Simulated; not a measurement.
# What other settings do to the phonons of La2C (built on the sites of a database entry of Sc2C)

Aim: a phonon run on La2C (built on the sites of a database entry of Sc2C) at the usual settings, then tests of other inputs against it.

Method: DFT PBEsol, scalar-relativistic, plane waves, norm-conserving pseudopotentials.

The structure was built from a prototype and need not be the compound's stable phase.

**1. Starting point**

The structure is trigonal, space group P-3m1 (No. 164). Conventional cell: a = 3.661 Å, b = 3.661 Å, c = 6.786 Å, α = 90.00°, β = 90.00°, γ = 120.00°. Nearest to La lie 3 C at 2.56 Å. C has 6 La at 2.56 Å nearest. Farther neighbours are not listed.

Coordinates:

```cif
data_structure
_symmetry_space_group_name_H-M 'P 1'
_symmetry_Int_Tables_number 1
_cell_length_a 3.6614
_cell_length_b 3.6614
_cell_length_c 6.7862
_cell_angle_alpha 90.000
_cell_angle_beta 90.000
_cell_angle_gamma 120.000
_cell_volume 78.79
loop_
_atom_site_label
_atom_site_type_symbol
_atom_site_fract_x
_atom_site_fract_y
_atom_site_fract_z
_atom_site_occupancy
La1 La 0.66667 0.33333 0.71186 1
La2 La 0.33333 0.66667 0.28814 1
C3 C 0.00000 0.00000 0.50000 1
```

**2. Linear response at the zone centre**

The cell comes from relaxations at this level that are not shown. The zone centre is the only wavevector solved here; it holds the modes that light can see, as far as symmetry allows. No field response is asked, since the mesh shows no gap.

input.yaml

```yaml
crystal:
  lattice:
    - [3.6613937289, -2.7231e-06, 0.0]
    - [-1.8306945062, 3.170861344, 0.0]
    - [0.0, 0.0, 6.7861843201]
  atoms:
    - { symbol: La, position: [0.6666666667, 0.3333333333, 0.7118646131] }
    - { symbol: La, position: [0.3333333333, 0.6666666667, 0.2881353869] }
    - { symbol: C, position: [0.0, 0.0, 0.5] }
kpoints:
  mp_grid: { grid: [15, 15, 6] }
hamiltonian:
  xc: pbesol
  pseudopotentials: { kind: nc }
scf:
  occupations: { method: methfessel_paxton, width: 0.2 }
output:
  eigenvalues: true
phonons:
  method: dfpt
```

Started as:

```bash
dft run input.yaml --threads 8 --pin off --max-ram 14336MiB --backend cpu --events-out ev --progress --plain --runs-dir out
```

Numbers of over 12 decimals in the logs are rounded to 6 here.

The program printed:

```text
Engine: dft, aarch64-unknown-linux-gnu
Pseudopotentials: kind: nc
Pseudopotential: La, nc, valence charge 11, recommended cutoff 1496.626244 eV (normal), La.nc.paw (PseudoDojo's, or run here from an input of PseudoDojo's: the run reads no file of this project's for it)
Pseudopotential: C, nc, valence charge 4, recommended cutoff 1115.666836 eV (normal), C.nc.paw (PseudoDojo's, or run here from an input of PseudoDojo's: the run reads no file of this project's for it)
Functional definition: PBEsol
  exchange = pbesol_x
  correlation = pbesol_c
Crystal: 3 atoms, lattice volume = 78.786 Å³
Basis set: ecut = 1496.626244 eV, 10405 PW (Γ), exchange–correlation on 96×96×180 points (8 copies of the dense FFT grid, shifted against one another)
Bands: 17, of which v1, the nominal top of the filled ones, is band 13 counted from 1 (12 counted from 0)
Symmetry: 12 space group operations
k-points: 368 of 1350 (irreducible under 2 space group operations, time reversal used)
Non-local potential: La, projectors of the file, l = 0: 2, l = 1: 2, l = 2: 2, l = 3: 2
Non-local potential: C, projectors of the file, l = 0: 2, l = 1: 2
Initial density: superposition of atomic densities (chi_scale 0.1, normalization cell, long waves kept (reshape's long-wave potential 0.13 eV rms))
Initial wavefunctions: pseudopotential atomic-orbital guess
Functional: x = pbesol(κ = 0.804, μ = 0.123457), c = pbesol(β = 0.046)
SCF iter   1: F=—  HF=-2076.106919 eV  |F-HF|=—  |Δ(HF+E_count)|=         —  Δρ=4.78e-2  dr2=8.64e0  ethr=3.10e-3  ⟨swp⟩=18.2  Hψ=73225  notcnv=0
preconditioner: auto → Kerker (q_TF=auto, 2.268 Å⁻¹)  [metal: Δε(μ)=0.011 eV  Ē_g=11.826 eV  σ=0.200 eV  W_gap=0.05  n_scr=22 (ndim 8)  ℏωp=19.6 eV  f_vac=0.000  D(μ)=1.47/eV (n_scr^D=2)]
SCF iter   2: F=—  HF=-2075.057125 eV  |F-HF|=—  |Δ(HF+E_count)|=    1.05e0  S|Δr|=    0.00e0  Δρ=2.17e-2  dr2=1.98e0  ethr=3.10e-3  ⟨swp⟩=5.8  Hψ=17796  notcnv=0  defer=179
SCF iter   3: F=—  HF=-2074.776884 eV  |F-HF|=—  |Δ(HF+E_count)|=   2.80e-1  S|Δr|=    0.00e0  Δρ=9.82e-3  dr2=4.29e-1  ethr=3.10e-3  ⟨swp⟩=3.2  Hψ=10513  notcnv=0  defer=9
SCF iter   4: F=—  HF=-2074.715496 eV  |F-HF|=—  |Δ(HF+E_count)|=   6.14e-2  S|Δr|=    0.00e0  Δρ=2.97e-3  dr2=1.24e-2  ethr=1.65e-3  ⟨swp⟩=2.5  Hψ=8664  notcnv=0  defer=2
SCF iter   5: F=—  HF=-2074.720749 eV  |F-HF|=—  |Δ(HF+E_count)|=   5.25e-3  S|Δr|=    0.00e0  Δρ=1.07e-3  dr2=2.25e-3  ethr=4.78e-5  ⟨swp⟩=5.1  Hψ=16927  notcnv=0  defer=2
SCF iter   6: F=—  HF=-2074.720494 eV  |F-HF|=—  |Δ(HF+E_count)|=   2.54e-4  S|Δr|=    0.00e0  Δρ=3.02e-4  dr2=7.97e-5  ethr=8.67e-6  ⟨swp⟩=3.2  Hψ=12172  notcnv=0
SCF iter   7: F=—  HF=-2074.720501 eV  |F-HF|=—  |Δ(HF+E_count)|=   6.67e-6  S|Δr|=    0.00e0  Δρ=9.87e-5  dr2=9.03e-6  ethr=3.07e-7  ⟨swp⟩=4.7  Hψ=12723  notcnv=0
SCF iter   8: F=—  HF=-2074.720499 eV  |F-HF|=—  |Δ(HF+E_count)|=   2.09e-6  S|Δr|=    0.00e0  Δρ=1.90e-5  dr2=5.29e-7  ethr=3.47e-8  ⟨swp⟩=4.1  Hψ=13901  notcnv=0
SCF iter   9: F=—  HF=-2074.720546 eV  |F-HF|=—  |Δ(HF+E_count)|=   4.73e-5  S|Δr|=    0.00e0  Δρ=6.73e-6  dr2=5.73e-8  ethr=2.03e-9  ⟨swp⟩=4.7  Hψ=15300  notcnv=0
SCF iter  10: F=—  HF=-2074.720546 eV  |F-HF|=—  |Δ(HF+E_count)|=   2.29e-9  S|Δr|=    0.00e0  Δρ=1.13e-6  dr2=1.28e-9  ethr=2.20e-10  ⟨swp⟩=4.0  Hψ=13445  notcnv=0
SCF iter  11: F=—  HF=-2074.720546 eV  |F-HF|=—  |Δ(HF+E_count)|=  4.53e-10  S|Δr|=    0.00e0  Δρ=2.75e-7  dr2=9.85e-11  ethr=4.91e-12  ⟨swp⟩=5.6  Hψ=16754  notcnv=0
SCF iter  12: F=-2074.720546 eV  HF=-2074.720546 eV  |F-HF|=1.36e-12  |Δ(HF+E_count)|=   1.42e-9  S|Δr|=    0.00e0  Δρ=3.79e-8  dr2=2.03e-12  ethr=1.00e-12  ⟨swp⟩=46.5  Hψ=118363  notcnv=0
SCF 1 converged in 12 iterations: F = -2074.720546 eV  dr2 = 2.03e-12
DFPT response loops at Γ: preconditioner auto → Kerker (q_TF=auto, 2.268 Å⁻¹) (partly filled bands, converged f_vac=0.000); β = 1.00, the filter's whole step (`scf.mixing.beta` (0.50) is not read by the response loops under this deck's `scf.mixing.preconditioner`; to damp them name `kerker` or `kerker_dos`, under which they read `scf.mixing.beta`, and type it under 1.00, their step now; both keys bind the ground state too); Broyden in place of MSR1
SCF converged after 12 iterations
Stability not checked: this state was not tested for a lower state beside it, because cold or Methfessel-Paxton smearing, or corrected tetrahedra, fill the levels in a way that the test cannot read (fill_not_monotonic; see scf.lower_state_search)
Free energy (F): -2074.720546 eV
Harris-Foulkes:  -2074.720546 eV  (|F-HF|=1.36e-12)
Internal energy: -2074.722923 eV  (E = F + TS)
E sigma→0 (E₀):  -2074.721140 eV
Entropy (-TS):   0.002377 eV (0.792 meV/atom)
Fermi energy:    11.136145 eV
Step filling:    the computed levels leave a gap of 0.0000 eV = 0.0 smearing widths at the electron count; against every level under it full and every level over it empty, smearing changes F+E_penalty+E_count by +1.342 meV and its σ→0 estimate by +0.748 meV
--- Per-component energies (eV) ---
  E_band       = -59.883787
  E_kinetic    = 574.794322
  E_local      = -1128.711029  (includes V_loc(G=0)·N_el)
  E_nonlocal   = 199.224835
  E_hartree    = 349.000545
  E_xc         = -512.110047
  E_vxc        = -403.192985  (∫ρ·V_xc dr)
  E_ewald      = -1556.921549
  E_smearing   = 0.002377  (= −TS)
  E_closure    = -0.000000  (closes the sum)
  Σ components = -2074.720546   (vs F -2074.720546, Δ=0.00e0)
--- Band table (eV; the first three rows and the last of 368) ---
  k-point 0: bands = [... 9 lower, 7.9433, 9.3243, 9.3243, 9.7476, 12.0331, 12.3542, 13.0128, 13.0128]
  k-point 1: bands = [... 9 lower, 7.9029, 9.3186, 9.3186, 9.8580, 11.8333, 12.4512, 12.9378, 12.9833]
  k-point 2: bands = [... 9 lower, 7.8265, 9.3073, 9.3073, 10.1175, 11.5003, 12.5219, 12.8951, 12.9301]
  k-point 367: bands = [... 9 lower, 9.1629, 9.3345, 9.7131, 10.9950, 11.2778, 11.7914, 12.6294, 13.1211]
--- Phonons (Γ-DFPT): 4 representative perturbations + reference, on 368 of 1350 k-points (Σ response iterations 15) ---
  k mesh reduced under 2 symmetry operations, with k and −k counted as one. Each operation leaves every solved perturbation unchanged. A smaller set is not used because it would not reduce the number of displacements times k-points to solve
  ASR residual: 3.704e-5 → 0.000e0 eV/Å²; symmetrization residual: 5.851e-5 eV/Å²
  ASR residual per site (eV/Å²): 3.70e-5 3.70e-5 2.79e-5
  Γ frequencies (cm⁻¹): 0.00 0.00 0.00 91.72 91.72 165.20 352.75 360.98 360.98
  non-analytic LO–TO correction: not included (Born effective charges unavailable; polar crystals: no LO–TO splitting at Γ)
```

The job ended after 10 min (8 threads of Arm Neoverse N1, shared host; peak memory 9.1 GiB; 73 min of CPU time).

Numbers from this step:

```
volume per atom                                         : 26.26 Å³
gap on the k-mesh                                       : 0 eV
sum-rule residual before enforcement                    : 3.70e-5 eV/Å²
point group                                             : -3m
highest optical mode at the zone centre (no LO-TO term) : 361.0 cm⁻¹
lowest optical zone-centre mode                         : 91.72 cm⁻¹
```

Patterns of degenerate modes are one choice out of their space. Modes at Γ, with each element's share of the kinetic energy:

| mode | frequency (cm⁻¹) | symmetry | La % | C % |
| --- | --- | --- | --- | --- |
| 1 | 0.0 | acoustic | 96 | 4 |
| 2 | 0.0 | acoustic | 96 | 4 |
| 3 | 0.0 | acoustic | 96 | 4 |
| 4 | 91.7 | Eg | 100 | 0 |
| 5 | 91.7 | Eg | 100 | 0 |
| 6 | 165.2 | A1g | 100 | 0 |
| 7 | 352.8 | A2u | 4 | 96 |
| 8 | 361.0 | Eu | 4 | 96 |
| 9 | 361.0 | Eu | 4 | 96 |

Displacements in mode 5 (91.7 cm⁻¹), the largest set to 1:
```
La1 -1.00 -0.07  0.00
La2  1.00  0.07  0.00
C3   0.00  0.00  0.00
```

Displacements in mode 9 (361.0 cm⁻¹), the largest set to 1:
```
La1 -0.04  0.00  0.00
La2 -0.04  0.00  0.00
C3   1.00  0.00  0.00
```

Before it was imposed, the acoustic sum rule was missed by 3.7e-5 eV/Å². Small misses are needed for a sound result but don't prove that mesh and cutoff are converged. The lowest optical mode is real, 91.7 cm⁻¹.

**3. Test: Fermi-Dirac smearing 1 eV**

The change under test: Fermi-Dirac smearing 1 eV. Smearing changes how the states near the Fermi level or the gap screen a displacement. Against the base run the input also has a 2×2×2 q mesh, a 16×16×6 k mesh and a cap on SCF iterations.

input.yaml, the sections that differ from step 2:

```yaml
kpoints:
  mp_grid: { grid: [16, 16, 6] }
scf:
  occupations: { method: fermi_dirac, width: 1.0 }
  max_iter: 70
phonons:
  method: dfpt
  qmesh: [2, 2, 2]
  temperatures: { t_max: 1000, t_step: 50 }
  qpath:
    path:
      - [[0.0, 0.0, 0.0], [0.5, 0.0, 0.0], [0.33333333, 0.33333333, 0.0], [0.0, 0.0, 0.0], [0.0, 0.0, 0.5], [0.5, 0.0, 0.5], [0.33333333, 0.33333333, 0.5], [0.0, 0.0, 0.5]]
      - [[0.5, 0.0, 0.5], [0.5, 0.0, 0.0]]
      - [[0.33333333, 0.33333333, 0.5], [0.33333333, 0.33333333, 0.0]]
    npoints: 10
# crystal, hamiltonian, output: as in step 2
```

The program printed:

```text
Warning: phonons: the dynamical matrix that this run interpolates holds no multipole term above the dipole-dipole one, and a site of this crystal is no centre of inversion, so its interpolated transverse optical and acoustic branches and sound speeds can stay off near Gamma, and the density of states and the thermodynamics with them. What a run solves at a wave vector of phonons.qpoints, Gamma apart, where the deck admits one, is free of this, and under fd what a larger phonons.supercell samples
band count auto-derived: 37 (N_el = 26.0; filled up to band 13; 17 by the electrons, moments and atoms)
[... 7 set-up lines as in the run before ...]
Crystal: 3 atoms, lattice volume = 78.786 Å³
Basis set: ecut = 1496.626244 eV, 10405 PW (Γ), exchange–correlation on 96×96×180 points (8 copies of the dense FFT grid, shifted against one another)
Bands: 37, of which v1, the nominal top of the filled ones, is band 13 counted from 1 (12 counted from 0)
[... 1 set-up line as in the run before ...]
k-points: 162 of 1536
[... 5 set-up lines as in the run before ...]
SCF iter   1: F=—  HF=-2080.678087 eV  |F-HF|=—  |Δ(HF+E_count)|=         —  Δρ=6.08e-2  dr2=6.32e0  ethr=3.10e-3  ⟨swp⟩=13.4  Hψ=53171  notcnv=0
preconditioner: auto → Kerker (q_TF=auto, 2.268 Å⁻¹)  [metal: Δε(μ)=0.018 eV  Ē_g=14.564 eV  σ=1.000 eV  W_gap=0.00  n_scr=22 (ndim 8)  ℏωp=19.6 eV  f_vac=0.000  D(μ)=2.79/eV (n_scr^D=22)]
SCF iter   2: F=—  HF=-2079.600203 eV  |F-HF|=—  |Δ(HF+E_count)|=    1.08e0  Δρ=1.84e-2  dr2=1.31e0  ethr=3.10e-3  ⟨swp⟩=2.4  Hψ=9937  notcnv=0
SCF iter   3: F=—  HF=-2079.411688 eV  |F-HF|=—  |Δ(HF+E_count)|=   1.89e-1  Δρ=9.04e-3  dr2=2.24e-1  ethr=3.10e-3  ⟨swp⟩=1.0  Hψ=5994  notcnv=0
SCF iter   4: F=—  HF=-2079.374198 eV  |F-HF|=—  |Δ(HF+E_count)|=   3.75e-2  Δρ=5.76e-3  dr2=6.31e-2  ethr=8.61e-4  ⟨swp⟩=2.1  Hψ=7779  notcnv=0
[...]
SCF iter  12: F=-2079.365735 eV  HF=-2079.365735 eV  |F-HF|=4.55e-13  |Δ(HF+E_count)|=  4.55e-12  Δρ=4.07e-8  dr2=2.02e-12  ethr=1.00e-12  ⟨swp⟩=5.1  Hψ=26677  notcnv=0
the highest band holds 1.247e-3 of 2 at k-index 0, k = (0.0000, 0.0000, 0.0000), over the threshold 1e-3 (by scf.eigensolver.empty_state_threshold) — raise scf.n_extra_bands (try 61 bands in all)
scf.n_extra_bands, left out: 37 bands are too few, as the levels above may hold too much charge (the free energy left out is about 4.8e-4 eV a cell). No more were added
SCF 1 converged in 12 iterations: F = -2079.365735 eV  dr2 = 2.02e-12
[...]
eigensolver tolerance schedule: the retry pair's looser diagonalisation over-reported the residual by 100986.78 of it (diagonalisation noise at 1.38 of the residual, at the tolerance the schedule requests for it); recorded, not acted on — ethr = c·dr2/N_el stays at c = 1.0e-1
[...]
the highest band holds 1.247e-3 of 2 at k-index 0, k = (0.0000, 0.0000, 0.0000), over the threshold 1e-3 (by scf.eigensolver.empty_state_threshold) — raise scf.n_extra_bands (try 61 bands in all)
SCF 2 converged in 3 iterations: F = -2079.365735 eV  dr2 = 7.10e-12
phonons: the bands overlap, so this run is a metal and interpolates without the dipole-dipole term. If the crystal is really an insulator or semiconductor, its LO-TO splitting is missing
NSCF: frozen V_eff on 162 k-points
NSCF: frozen V_eff on 772 k-points
Step failed. What follows is not a result of the run: it is the report of the last solve that finished, which converged after 12 SCF iterations.
Free energy (F): -2079.365735 eV
Harris-Foulkes:  -2079.365735 eV  (|F-HF|=4.55e-13)
Internal energy: -2069.778328 eV  (E = F + TS)
E sigma→0 (E₀):  -2074.572031 eV
Entropy (-TS):   -9.587408 eV (-3195.803 meV/atom)
Fermi energy:    10.809064 eV
--- Per-component energies (eV) ---
  E_band       = -48.458942
  E_kinetic    = 654.140176
  E_local      = -1155.286963  (includes V_loc(G=0)·N_el)
  E_nonlocal   = 148.207233
  E_hartree    = 355.278891
  E_xc         = -515.196116
  E_vxc        = -406.077166  (∫ρ·V_xc dr)
  E_ewald      = -1556.921549
  E_smearing   = -9.587408  (= −TS)
  E_closure    = -0.000000  (closes the sum)
  Σ components = -2079.365735   (vs F -2079.365735, Δ=0.00e0)
--- Band table (eV; the first three rows and the last of 162) ---
  k-point 0: bands = [... 9 lower, 7.7263, 8.9442, 8.9442, 9.8954, 12.2264, 12.7791, 13.1574, 13.1574, ... 20 higher]
  k-point 1: bands = [... 9 lower, 7.6971, 8.9389, 8.9389, 10.0044, 12.0432, 12.8852, 13.1199, 13.1199, ... 20 higher]
  k-point 2: bands = [... 9 lower, 7.6412, 8.9285, 8.9285, 10.2642, 11.7145, 12.9999, 13.0523, 13.0523, ... 20 higher]
  k-point 161: bands = [... 9 lower, 8.8185, 8.8903, 9.5887, 11.7398, 12.4467, 12.4650, 12.7090, 12.9996, ... 20 higher]
End of that report.
Error: the smearing window of the DFPT response is not contained in the computed bands: every one of the 37 bands at (channel 0, k = (0, 0, 0); k in fractional coordinates), the highest at 18.1889 eV, sits below the window's edge ε_F + 10σ = 20.8091 eV — raise `scf.n_extra_bands` so the smearing tail is resolved (the edge, from the smearing's own ε_F + 10σ on, is sized on the computed levels, and can lie further out once there are more). An automatic count can also stay short for want of memory
```

The job ended after 3.8 min (8 threads; peak memory 7.4 GiB).

The run ended with an error after its SCF cycle had converged; no result of it is taken.

The fault put into the input: a smearing of electronvolts.

**4. Test: a typed displacement of 0.002 Å**

The change under test: a typed displacement of 0.002 Å. A short step drowns in force noise and a long one picks up anharmonic terms. Against the base run the input also has finite displacements, to which this key belongs, in place of linear response, in a 2×2×2 supercell and a 16×16×6 k mesh.

Edit input.yaml of step 3 so:

```diff
@@ -15,4 +15,3 @@
 scf:
-  occupations: { method: fermi_dirac, width: 1.0 }
-  max_iter: 70
+  occupations: { method: methfessel_paxton, width: 0.2 }
 output:
@@ -20,4 +19,4 @@
 phonons:
-  method: dfpt
-  qmesh: [2, 2, 2]
+  method: fd
+  supercell: [2, 2, 2]
   temperatures: { t_max: 1000, t_step: 50 }
@@ -29 +28,2 @@
     npoints: 10
+  amplitude: 0.002
```

The program printed:

```text
Warning: phonons: the dynamical matrix that this run interpolates holds no multipole term above the dipole-dipole one, and a site of this crystal is no centre of inversion, so its interpolated transverse optical and acoustic branches and sound speeds can stay off near Gamma, and the density of states and the thermodynamics with them. What a run solves at a wave vector of phonons.qpoints, Gamma apart, where the deck admits one, is free of this, and under fd what a larger phonons.supercell samples
[... 7 set-up lines as in the run before ...]
Crystal: 24 atoms, lattice volume = 630.288 Å³
Basis set: ecut = 1496.626244 eV, 82879 PW (Γ), exchange–correlation on 192×192×360 points (8 copies of the dense FFT grid, shifted against one another)
Bands: 136, of which v1, the nominal top of the filled ones, is band 104 counted from 1 (103 counted from 0)
Symmetry: 96 space group operations
k-points: 25 of 192
[... 2 set-up lines as in the run before ...]
Initial density: handed on by an earlier stage of this run
Initial wavefunctions: those handed on with the density
[... 1 set-up line as in the run before ...]
SCF iter   1: F=—  HF=-16597.765735 eV  |F-HF|=—  |Δ(HF+E_count)|=         —  Δρ=4.42e-8  dr2=1.51e-11  ethr=1.00e-12  ⟨swp⟩=4.5  Hψ=8773  notcnv=0  defer=6
preconditioner: auto → Kerker (q_TF=auto, 2.268 Å⁻¹)  [metal: Δε(μ)=0.015 eV  Ē_g=11.250 eV  σ=0.200 eV  W_gap=0.06  n_scr=134 (ndim 8)  ℏωp=19.6 eV  f_vac=0.000  D(μ)=15.05/eV (n_scr^D=98)]
SCF iter   2: F=-16597.765735 eV  HF=-16597.765735 eV  |F-HF|=3.64e-12  |Δ(HF+E_count)|=  3.64e-12  S|Δr|=    0.00e0  Δρ=2.36e-8  dr2=3.91e-12  ethr=1.00e-12  ⟨swp⟩=11.5  Hψ=17151  notcnv=0
SCF 1 converged in 2 iterations: F = -16597.765735 eV  dr2 = 3.91e-12
[...]
Bands: 17, of which v1, the nominal top of the filled ones, is band 13 counted from 1 (12 counted from 0)
[... 1 set-up line as in the run before ...]
k-points: 162 of 1536
[...]
eigensolver tolerance schedule: the retry pair's looser diagonalisation over-reported the residual by 6628.06 of it (diagonalisation noise at an unbounded share of the residual, at the tolerance the schedule requests for it); recorded, not acted on — ethr = c·dr2/N_el stays at c = 1.0e-1
[...]
SCF 2 converged in 3 iterations: F = -2074.720717 eV  dr2 = 1.45e-8
phonons: the bands overlap, so this run is a metal and interpolates without the dipole-dipole term. If the crystal is really an insulator or semiconductor, its LO-TO splitting is missing
Symmetry: 2 space group operations
k-points: 57 of 192 (time reversal used)
[...]
eigensolver tolerance schedule: the retry pair's looser diagonalisation over-reported the residual by 280.70 of it (diagonalisation noise at 11.89 of the residual, at the tolerance the schedule requests for it); recorded, not acted on — ethr = c·dr2/N_el stays at c = 1.0e-1
[...]
```

It took 45 min on 8 threads; peak memory 13 GiB.

The run was cut off at its time limit.

The program's message: “Warning: phonons: the dyna”

**5. What came out**

| Property | Result |
| --- | --- |
| highest optical mode at the zone centre (no LO-TO term), base | 361 cm⁻¹ |
| lowest optical zone-centre mode, base | 91.7 cm⁻¹ |

With Fermi-Dirac smearing 1 eV the run ended with an error: a smearing of electronvolts. With a typed displacement of 0.002 Å the run was stopped at its time limit after 2704 s, which says nothing on the setting. With no gap, or one that is small against the smearing, the frequencies hang on the k mesh and the smearing, most of all near Kohn anomalies. Spin-orbit coupling is left out, which can matter for the heavy elements here. The starting cell was built on a prototype and not taken from a measurement, so the phase need not exist. These are harmonic frequencies at zero temperature: anharmonic shifts, linewidths and thermal expansion are left out.

[Logs are printed without paths, hosts, clocks, repeated set-up lines and the standing remarks that a program may print on its own settings, such as how far it seeks lower states.]

[Hosts, paths, dates, database ids (printed as entryN), source tags and the programs' standing remarks are cut or masked in the printed files.]
